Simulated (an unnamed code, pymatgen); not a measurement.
## From a powder pattern to the unit cell

A single-phase powder gives the lines below with Cu Kα1 X-rays, λ = 1.54056 Å. Its formula is MgBe3S4. Its calculated density is 2.26 g/cm³.

Calculated pattern (pymatgen): kinematic powder X-ray diffraction, neutral independent atoms without anomalous dispersion, Lorentz-polarisation factor of an unpolarised beam without monochromator, isotropic B of 1.3 Å² (S), 1.05 Å² (Mg) and 1.74 Å² (Be). Listed are all lines between 1° and 40°.

```csv
2θ (°),d (Å),I
17.399,5.0927,0.1
24.702,3.6011,6.0
30.375,2.9403,100.0
35.216,2.5463,17.7
39.536,2.2775,8.6
```

Q: What are the crystal system, the lattice parameters and the possible space groups?

Take 1/d² = (2 sin θ/λ)² for each line. The values are whole multiples N of one number, 0.038557 Å⁻², so the metric is cubic with N = h² + k² + l².

```
2θ (°)  1/d² (Å⁻²)  N  hkl  a = d√N (Å)
17.399     0.03856  1  100       5.0927
24.702     0.07711  2  110       5.0928
30.375     0.11567  3  111       5.0926
35.216     0.15423  4  200       5.0927
39.536     0.19279  5  210       5.0927
```

Cell: a = 5.0927 Å; volume 132.1 Å³.

In the true structure no condition holds for general hkl: the lattice is primitive. The space group sets no further condition on zones or rows. Absences alone leave P23, Pm-3, P432, P-43m and Pm-3m; intensities must choose among them.

Z = ρV/(1.6605 M) = 2.26 × 132.1/(1.6605 × 179.60) = 1.00, so Z = 1.

The pattern was computed from this structure, MgBe3S4, P-43m (no. 215):

| site | atom | x | y | z |
| --- | --- | --- | --- | --- |
| 4e | S | 0.2315 | 0.2315 | 0.2315 |
| 1b | Mg | 1/2 | 1/2 | 1/2 |
| 3d | Be | 1/2 | 0 | 0 |

The structure is made up (other elements in a known structure type) and was relaxed with DFT (PBE) in that symmetry; it need not be stable.

What the underlying runs cost (MgBe3S4), all on 4 threads of AMD EPYC 9B45 (Zen 5), shared host:

| program | run | level | atoms | k-mesh | cutoff | wall time |
| --- | --- | --- | --- | --- | --- | --- |
| pymatgen | X-ray powder pattern | – | – | – | – | 0.81 s |
| unnamed code | cell relaxation | PBE | 8 | 5×5×5 | 420 eV | 1.2 s |

[Logs are printed without paths, hosts, clocks, repeated set-up lines and the standing remarks that a program may print on its own settings, such as how far it seeks lower states.]

[A formula made up here can match a known compound.]
